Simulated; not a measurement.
**Metal on semiconductor: SiC/NbB2**

Is SiC/NbB2 a contact for electrons or for holes? The semiconductor is SiC zinc blende(111), undoped, with its far face capped by hydrogen, and the metal is NbB2 AlB2(0001), with SiC wurtzite(0001) between them (whole bilayers). After relaxation the nearest pair at the metal is B–Si at 2.87 Å, at a slant, too long for a bond. The common net has a side of 3.09 Å, which strains the semiconductor by -0.2 %, the layer between by +0.0 % and the metal by -0.6 %, against typed lattice constants near PBE's. The first steps treat the bulk crystals alone.

Main program and level: unnamed code; PBE DFT, plane waves, PAW files, in the first sound run; inputs show where later runs differ.

## Step 1: Set-up

It takes space group R3m (No. 160, trigonal). The conventional cell has a = 3.090 Å, b = 3.090 Å, c = 7.599 Å, α = 90.00°, β = 90.00°, γ = 120.00°. Nearest to Si lie 4 C at 1.89 to 1.90 Å. Nearest to C lie 4 Si at 1.89 to 1.90 Å. Farther neighbours are not listed.

## Step 2: The strained electrode, 6 atoms, electrode SiC zinc blende(111)

The electrode is held to the junction's net and relaxed along the normal; its spacing is used for the ideal lead layers.

File input.yaml:

```yaml
crystal:
  lattice:
    - [3.09, 0.0, 0.0]
    - [-1.545, 2.6760184977, 0.0]
    - [0.0, 0.0, 7.5986039995]
  atoms:
    - { symbol: Si, position: [0.0, 0.0, 0.0] }
    - { symbol: C, position: [0.0, 0.0, 0.25] }
    - { symbol: Si, position: [0.3333333333, 0.6666666667, 0.3333333333] }
    - { symbol: C, position: [0.3333333333, 0.6666666667, 0.5833333333] }
    - { symbol: Si, position: [0.6666666667, 0.3333333333, 0.6666666667] }
    - { symbol: C, position: [0.6666666667, 0.3333333333, 0.9166666667] }
kpoints:
  mp_grid: { grid: [12, 12, 4] }
scf:
  occupations: { method: fermi_dirac, width: 0.1 }
  max_iter: 150
hamiltonian:
  xc: pbe
relax:
  f_tol: 0.01
  max_steps: 40
  cell: { fix: [a, b, angles] }
```

On the command line:

```sh
$ dft run input.yaml --threads 4 --pin off --max-ram 16384MiB --backend cpu --events-out ev --progress --plain --runs-dir out
```

Numbers of over 12 decimals in the logs are rounded to 6 here.

The program printed:

```text
Engine: dft, aarch64-unknown-linux-gnu
Pseudopotentials: kind: paw
Pseudopotential: Si, paw, valence charge 4, recommended cutoff 420 eV (normal), Si.paw
Pseudopotential: C, paw, valence charge 4, recommended cutoff 420 eV (normal), C.paw
Functional definition: PBE
  parameter kappa = 0.804
  parameter beta = 0.066725
  exchange = pbe_x(kappa = kappa, mu = beta*pi^2/3)
  correlation = pbe_c(beta = beta)
Crystal: 6 atoms, lattice volume = 62.832 Å³
Basis set: ecut = 420 eV, 1225 PW (Γ), exchange–correlation on 48×48×108 points (8 copies of the dense FFT grid, shifted against one another)
Bands: 18, of which v1, the nominal top of the filled ones, is band 12 counted from 1 (11 counted from 0)
Symmetry: 18 space group operations
Space group: R3m (ITA 160), of the structure as read, at distance tolerance 4.0e-5 Å
k-points: 69 of 576 (time reversal used)
Non-local potential: Si, projectors of the file, l = 0: 2, l = 1: 2, l = 2: 2
Non-local potential: C, projectors of the file, l = 0: 2, l = 1: 2, l = 2: 1
PAW form: soft (Blöchl's): semilocal exchange-correlation on the pseudo side does not see the compensation charge
PAW one-centre angular grid: Si, 110 points (default); XC on 64 Gauss nodes
PAW one-centre angular grid: C, 110 points (default); XC on 64 Gauss nodes
Initial density: superposition of atomic densities (neutral atoms: chi_scale 0, normalization atom), corrected by the library's trained network
Initial wavefunctions: pseudopotential atomic-orbital guess
Functional: x = pbe(κ = 0.804, μ = 0.219515), c = pbe(β = 0.066725)
SCF iter   1: F=—  HF=-2661.479184 eV  |F-HF|=—  |Δ(HF+E_count)|=         —  Δρ=2.36e-3  dr2=3.69e-3  ethr=1.77e-3  ⟨swp⟩=5.8  Hψ=7141  notcnv=0
preconditioner: auto → none  [insulator: Δε(μ)=1.338 eV  Ē_g=11.876 eV  σ=0.100 eV  W_gap=1.00  n_scr=4 (ndim 8)  ℏωp=22.9 eV  f_vac=0.000  D(μ)=0.00/eV (n_scr^D=0)  ε∞_Penn≈4.7]
SCF iter   2: F=—  HF=-2661.479153 eV  |F-HF|=—  |Δ(HF+E_count)|=   3.15e-5  Δρ=5.53e-4  dr2=5.72e-5  ethr=1.54e-5  ⟨swp⟩=2.3  Hψ=2590  notcnv=0
SCF iter   3: F=—  HF=-2661.479320 eV  |F-HF|=—  |Δ(HF+E_count)|=   1.68e-4  Δρ=2.58e-4  dr2=1.18e-5  ethr=2.38e-7  ⟨swp⟩=2.8  Hψ=1968  notcnv=0
iter 4 did not close the SCF: its close was put off for the readings that it lacked (scf_convergence_deferred on its scf_iter line)
SCF iter   4: F=-2661.479366 eV  HF=-2661.479366 eV  |F-HF|=1.87e-7  |Δ(HF+E_count)|=   4.61e-5  Δρ=1.36e-5  dr2=5.13e-8  ethr=4.93e-8  ⟨swp⟩=2.0  Hψ=1943  notcnv=0
iter 5 did not close the SCF: its close was put off for the readings that it lacked (scf_convergence_deferred on its scf_iter line)
SCF iter   5: F=-2661.479367 eV  HF=-2661.479367 eV  |F-HF|=6.85e-10  |Δ(HF+E_count)|=   2.10e-7  Δρ=1.53e-6  dr2=1.00e-9  ethr=2.14e-10  ⟨swp⟩=2.0  Hψ=1966  notcnv=0
SCF iter   6: F=-2661.479367 eV  HF=-2661.479367 eV  |F-HF|=3.96e-11  |Δ(HF+E_count)|=  8.23e-10  Δρ=2.85e-7  dr2=2.98e-11  ethr=4.18e-12  ⟨swp⟩=1.4  Hψ=3501  notcnv=0
SCF 1 converged in 6 iterations: F = -2661.479367 eV  dr2 = 2.98e-11
  greatest PAW one-centre occupation: 0.644 electrons in one spin orbital (limit 2), on the C atom at site 5 (counted from 0), in its partial waves of l = 0
relax step   1: F+E_penalty+E_count = -2661.47936651 eV  Δ(F+E_penalty+E_count) = +0.000e0 eV  max|allowed force component| = 3.411e-2 eV/Å  Δτ_max = 0.0000 Å  P = +0.607 GPa  Ω = 62.832 Å³  fix = [a, b, alpha, beta, gamma]  reactions: a +1.296, b +1.296 GPa  (6 SCF iters, dr2 threshold 1.00e-7 eV, accepted)
Crystal: 6 atoms, lattice volume = 62.780 Å³
Initial density: handed on by an earlier stage of this run
Initial wavefunctions: those handed on with the density
iter 1 solved again at ethr=1.65e-7 eV; its pass at ethr=3.10e-3 eV (dr2=3.97e-5 eV) is discarded
SCF iter   1: F=—  HF=-2661.479617 eV  |F-HF|=—  |Δ(HF+E_count)|=         —  Δρ=2.48e-4  dr2=4.24e-5  ethr=1.65e-7  ⟨swp⟩=2.8  Hψ=6922  notcnv=0
preconditioner: auto → none  [insulator: Δε(μ)=1.366 eV  Ē_g=11.892 eV  σ=0.100 eV  W_gap=1.00  n_scr=4 (ndim 8)  ℏωp=23.0 eV  f_vac=0.000  D(μ)=0.00/eV (n_scr^D=0)  ε∞_Penn≈4.7]
SCF iter   2: F=—  HF=-2661.479629 eV  |F-HF|=—  |Δ(HF+E_count)|=   1.24e-5  Δρ=6.18e-5  dr2=1.84e-6  ethr=1.65e-7  ⟨swp⟩=2.0  Hψ=1884  notcnv=0
iter 3 did not close the SCF: its close was put off for the readings that it lacked (scf_convergence_deferred on its scf_iter line)
SCF iter   3: F=-2661.479629 eV  HF=-2661.479629 eV  |F-HF|=5.73e-10  |Δ(HF+E_count)|=   4.82e-7  Δρ=1.71e-5  dr2=9.67e-8  ethr=7.67e-9  ⟨swp⟩=2.3  Hψ=2084  notcnv=0
iter 4 did not close the SCF: its close was put off for the readings that it lacked (scf_convergence_deferred on its scf_iter line)
SCF iter   4: F=-2661.479629 eV  HF=-2661.479629 eV  |F-HF|=1.71e-9  |Δ(HF+E_count)|=   6.04e-9  Δρ=2.90e-6  dr2=2.13e-9  ethr=4.03e-10  ⟨swp⟩=2.0  Hψ=2070  notcnv=0
iter 5 did not close the SCF: its close was put off for the readings that it lacked (scf_convergence_deferred on its scf_iter line)
SCF iter   5: F=-2661.479629 eV  HF=-2661.479629 eV  |F-HF|=4.18e-11  |Δ(HF+E_count)|=   1.85e-9  Δρ=3.42e-7  dr2=3.94e-11  ethr=8.88e-12  ⟨swp⟩=2.6  Hψ=2111  notcnv=0
SCF iter   6: F=-2661.479629 eV  HF=-2661.479629 eV  |F-HF|=0.00e0  |Δ(HF+E_count)|=  4.87e-11  Δρ=5.58e-8  dr2=8.91e-13  ethr=1.00e-12  ⟨swp⟩=1.0  Hψ=2760  notcnv=0
SCF 2 converged in 6 iterations: F = -2661.479629 eV  dr2 = 8.91e-13
relax step   2: F+E_penalty+E_count = -2661.47962892 eV  Δ(F+E_penalty+E_count) = -2.624e-4 eV  max|allowed force component| = 2.836e-2 eV/Å  Δτ_max = 0.0000 Å  P = +0.787 GPa  Ω = 62.780 Å³  energy of the carried Pulay correction = +9.321e-5 eV  fix = [a, b, alpha, beta, gamma]  reactions: a +1.332, b +1.332 GPa  (6 SCF iters, dr2 threshold 6.00e-7 eV, accepted)
Crystal: 6 atoms, lattice volume = 62.753 Å³
iter 1 solved again at ethr=8.37e-8 eV; its pass at ethr=3.10e-3 eV (dr2=2.01e-5 eV) is discarded
SCF iter   1: F=—  HF=-2661.479735 eV  |F-HF|=—  |Δ(HF+E_count)|=         —  Δρ=1.92e-4  dr2=2.26e-5  ethr=8.37e-8  ⟨swp⟩=2.8  Hψ=6794  notcnv=0
preconditioner: auto → none  [insulator: Δε(μ)=1.363 eV  Ē_g=11.895 eV  σ=0.100 eV  W_gap=1.00  n_scr=4 (ndim 8)  ℏωp=23.0 eV  f_vac=0.000  D(μ)=0.00/eV (n_scr^D=0)  ε∞_Penn≈4.7]
SCF iter   2: F=—  HF=-2661.479750 eV  |F-HF|=—  |Δ(HF+E_count)|=   1.52e-5  Δρ=5.45e-5  dr2=1.32e-6  ethr=8.37e-8  ⟨swp⟩=2.4  Hψ=1941  notcnv=0
iter 3 did not close the SCF: its close was put off for the readings that it lacked (scf_convergence_deferred on its scf_iter line)
SCF iter   3: F=-2661.479750 eV  HF=-2661.479750 eV  |F-HF|=1.92e-9  |Δ(HF+E_count)|=   4.30e-7  Δρ=1.21e-5  dr2=4.38e-8  ethr=5.48e-9  ⟨swp⟩=2.7  Hψ=2041  notcnv=0
iter 4 did not close the SCF: its close was put off for the readings that it lacked (scf_convergence_deferred on its scf_iter line)
SCF iter   4: F=-2661.479750 eV  HF=-2661.479750 eV  |F-HF|=4.22e-10  |Δ(HF+E_count)|=   1.01e-9  Δρ=2.62e-6  dr2=1.95e-9  ethr=1.82e-10  ⟨swp⟩=2.2  Hψ=2049  notcnv=0
iter 5 did not close the SCF: its close was put off for the readings that it lacked (scf_convergence_deferred on its scf_iter line)
SCF iter   5: F=-2661.479750 eV  HF=-2661.479750 eV  |F-HF|=1.96e-11  |Δ(HF+E_count)|=  5.76e-10  Δρ=2.56e-7  dr2=2.06e-11  ethr=8.14e-12  ⟨swp⟩=2.0  Hψ=2055  notcnv=0
SCF iter   6: F=-2661.479750 eV  HF=-2661.479750 eV  |F-HF|=2.27e-12  |Δ(HF+E_count)|=  2.68e-11  Δρ=4.57e-8  dr2=5.38e-13  ethr=1.00e-12  ⟨swp⟩=1.0  Hψ=2760  notcnv=0
SCF 3 converged in 6 iterations: F = -2661.479750 eV  dr2 = 5.38e-13
relax step   3: F+E_penalty+E_count = -2661.47974980 eV  Δ(F+E_penalty+E_count) = -1.209e-4 eV  max|allowed force component| = 9.692e-3 eV/Å  Δτ_max = 0.0004 Å  P = +0.880 GPa  Ω = 62.753 Å³  energy of the carried Pulay correction = +1.419e-4 eV  fix = [a, b, alpha, beta, gamma]  reactions: a +1.322, b +1.322 GPa  (6 SCF iters, dr2 threshold 2.31e-7 eV, accepted)
Initial wavefunctions: pseudopotential atomic-orbital guess (no wavefunctions were taken with the density)
iter 1 solved again at ethr=7.94e-8 eV; its pass at ethr=3.10e-3 eV (dr2=1.91e-5 eV) is discarded
SCF iter   1: F=—  HF=-2661.479602 eV  |F-HF|=—  |Δ(HF+E_count)|=         —  Δρ=7.19e-6  dr2=7.19e-9  ethr=7.94e-8  ⟨swp⟩=3.0  Hψ=10472  notcnv=0
preconditioner: auto → none  [insulator: Δε(μ)=1.362 eV  Ē_g=11.894 eV  σ=0.100 eV  W_gap=1.00  n_scr=4 (ndim 8)  ℏωp=23.0 eV  f_vac=0.000  D(μ)=0.00/eV (n_scr^D=0)  ε∞_Penn≈4.7]
SCF iter   2: F=—  HF=-2661.479625 eV  |F-HF|=—  |Δ(HF+E_count)|=   2.30e-5  Δρ=3.91e-6  dr2=2.54e-9  ethr=3.00e-11  ⟨swp⟩=3.1  Hψ=2782  notcnv=0
SCF iter   3: F=—  HF=-2661.479625 eV  |F-HF|=—  |Δ(HF+E_count)|=   1.73e-9  Δρ=2.45e-6  dr2=7.95e-10  ethr=1.06e-11  ⟨swp⟩=1.0  Hψ=1242  notcnv=0
iter 4 did not close the SCF: its close was put off for the readings that it lacked (scf_convergence_deferred on its scf_iter line)
SCF iter   4: F=-2661.479625 eV  HF=-2661.479625 eV  |F-HF|=1.82e-12  |Δ(HF+E_count)|=   1.51e-9  Δρ=2.28e-7  dr2=1.75e-11  ethr=3.31e-12  ⟨swp⟩=2.6  Hψ=2050  notcnv=0
iter 5 did not close the SCF: its close was put off for the readings that it lacked (scf_convergence_deferred on its scf_iter line)
SCF iter   5: F=-2661.479625 eV  HF=-2661.479625 eV  |F-HF|=1.36e-12  |Δ(HF+E_count)|=  6.82e-12  Δρ=9.25e-8  dr2=3.46e-12  ethr=1.00e-12  ⟨swp⟩=1.0  Hψ=1242  notcnv=0
iter 6 did not close the SCF: its close was put off for the readings that it lacked (scf_convergence_deferred on its scf_iter line)
SCF iter   6: F=-2661.479625 eV  HF=-2661.479625 eV  |F-HF|=1.36e-12  |Δ(HF+E_count)|=  1.82e-12  Δρ=3.65e-8  dr2=4.37e-13  ethr=1.00e-12  ⟨swp⟩=1.0  Hψ=1242  notcnv=0
iter 7 did not close the SCF: its close was put off for the readings that it lacked (scf_convergence_deferred on its scf_iter line)
SCF iter   7: F=-2661.479625 eV  HF=-2661.479625 eV  |F-HF|=0.00e0  |Δ(HF+E_count)|=  1.36e-12  Δρ=1.99e-8  dr2=1.25e-13  ethr=1.00e-12  ⟨swp⟩=1.0  Hψ=1242  notcnv=0
SCF iter   8: F=-2661.479625 eV  HF=-2661.479625 eV  |F-HF|=9.09e-13  |Δ(HF+E_count)|=    0.00e0  Δρ=5.40e-9  dr2=7.76e-15  ethr=1.00e-12  ⟨swp⟩=1.8  Hψ=2932  notcnv=0
SCF 4 converged in 8 iterations: F = -2661.479625 eV  dr2 = 7.76e-15
relax step   4: F+E_penalty+E_count = -2661.47962451 eV  Δ(F+E_penalty+E_count) = +1.253e-4 eV  max|allowed force component| = 9.687e-3 eV/Å  Δτ_max = 0.0000 Å  P = +0.877 GPa  Ω = 62.753 Å³  fix = [a, b, alpha, beta, gamma]  reactions: a +1.320, b +1.320 GPa  stress off target by 1.07e-2 GPa on what of the cell is left free  SCF on the basis re-selected at this cell (its energy is not comparable with the rows above)  (8 SCF iters)
basis re-selected at this cell: Δ(F+E_penalty+E_count) = +1.253e-4 eV, ΔP = -0.003 GPa vs the last step (what re-selecting the basis moved, of the pressure what is left beyond the Pulay correction that the steps carried, after the strain that the cell walked since its last selection, with what the two solves' SCF thresholds leave and, on support functions, any second-order correction that the steps lacked; it is no m [...]
SCF converged after 8 iterations
Free energy (F): -2661.479625 eV
Harris-Foulkes:  -2661.479625 eV  (|F-HF|=9.09e-13)
Internal energy: -2661.479569 eV  (E = F + TS)
E sigma→0 (E₀):  -2661.479597 eV
Entropy (-TS):   -0.000055 eV (-0.009 meV/atom)
Fermi energy:    10.121481 eV
--- Per-component energies (eV) ---
  E_band       = 83.491675
  E_kinetic    = 405.408620
  E_local      = -315.202422  (includes V_loc(G=0)·N_el)
  E_nonlocal   = 155.142734
  E_hartree    = 96.489220
  E_xc         = -315.928607
  E_vxc        = -327.353041  (∫ρ·V_xc dr)
  E_paw        = -1836.120591  (= ΣΔE_a)
  E_vpaw       = -27.482688  (= ΣTr[D̂ρ^β])
  E_aug_tail   = 0.000034  (compensation charges beyond the density's cutoff)
  E_ewald      = -851.268555
  E_smearing   = -0.000055  (= −TS)
  E_closure    = 0.000000  (closes the sum)
  Σ components = -2661.479625   (vs F -2661.479625, Δ=0.00e0)
--- Forces (eV/Å), atoms counted from 1 ---
  atom   1  Si    -0.00000000     0.00000000     0.00968752
  atom   2  C      0.00000000    -0.00000000    -0.00968736
  atom   3  Si    -0.00000000     0.00000000     0.00968752
  atom   4  C      0.00000000    -0.00000000    -0.00968736
  atom   5  Si    -0.00000000     0.00000000     0.00968752
  atom   6  C      0.00000000    -0.00000000    -0.00968736
  max |Σ_I F_I| component: 4.62e-7 eV/Å
--- Stress (GPa, compression-positive) ---
        1.320379      -0.000000       0.000000
        0.000000       1.320379      -0.000000
        0.000000      -0.000000      -0.010722
  P = ⅓ Tr σ = 0.8767 GPa (8.767 kbar)
--- Relaxed structure (3 steps of the walk, 3 accepted, 1 SCFs on fresh bases) ---
  F+E_penalty+E_count = -2661.47962451 eV   max|allowed force component| = 9.687e-3 eV/Å   (the final SCF, on the basis selected at the relaxed cell)
  cell:  # Å, volume = 62.7526 Å³
    - [3.090000, 0, 0]
    - [-1.545000, 2.676018, 0]
    - [0, 0, 7.588990]
  atoms:
    - { symbol: Si, position: [0, 0, 4.874965205861806e-5] }
    - { symbol: C, position: [0, 0, 0.249951] }
    - { symbol: Si, position: [0.333333, 0.666667, 0.333382] }
    - { symbol: C, position: [0.333333, 0.666667, 0.583285] }
    - { symbol: Si, position: [0.666667, 0.333333, 0.666715] }
    - { symbol: C, position: [0.666667, 0.333333, 0.916618] }
```

The job ended after 8.1 s (4 threads of Arm Neoverse V1, shared host; peak memory 0.43 GiB; 29 s of CPU time).

Relaxation path:

```
step  energy less that of the first step (eV)  largest force component (eV/Å)  pressure (GPa)  volume (Å³)
   1                                   0.0000                          0.0341            0.61        62.83
   2                                  -0.0003                          0.0284            0.79        62.78
   3                                  -0.0004                          0.0097            0.88        62.75
  4*                                  -0.0003                          0.0097            0.88        62.75
```

Relaxation steps marked * repeat the geometry before them on a plane-wave basis chosen anew for their cell, so energy and pressure can jump there.

The run keeps the 18 symmetry operations that it works with, so distortions that break them were not tested.

```
     cell as run  before  after  change
           a (Å)   3.090  3.090  +0.0 %
           b (Å)   3.090  3.090  +0.0 %
           c (Å)   7.599  7.589  -0.1 %
volume (Å³/atom)   10.47  10.46  -0.1 %
```

The relaxed structure:

```xyz
6
Lattice="3.0900 0.0000 0.0000 -1.5450 2.6760 0.0000 0.0000 0.0000 7.5890" Properties=species:S:1:pos:R:3 pbc="T T T"
Si    0.0000    0.0000    0.0004
C     0.0000    0.0000    1.8969
Si    0.0000    1.7840    2.5300
C     0.0000    1.7840    4.4265
Si    1.5450    0.8920    5.0597
C     1.5450    0.8920    6.9562
```

Numbers from this step:

```
free energy  : -2661.4796 eV
Fermi energy : 10.12 eV
pressure     : 0.8767 GPa
```

The cell shrank by 0.1 % in volume.

(Continued in part 2 of 5.)

[Logs are printed without paths, hosts, clocks, repeated set-up lines and the standing remarks that a program may print on its own settings, such as how far it seeks lower states.]

[Hosts, paths, dates, database ids (printed as entryN), source tags and the programs' standing remarks are cut or masked in the printed files.]
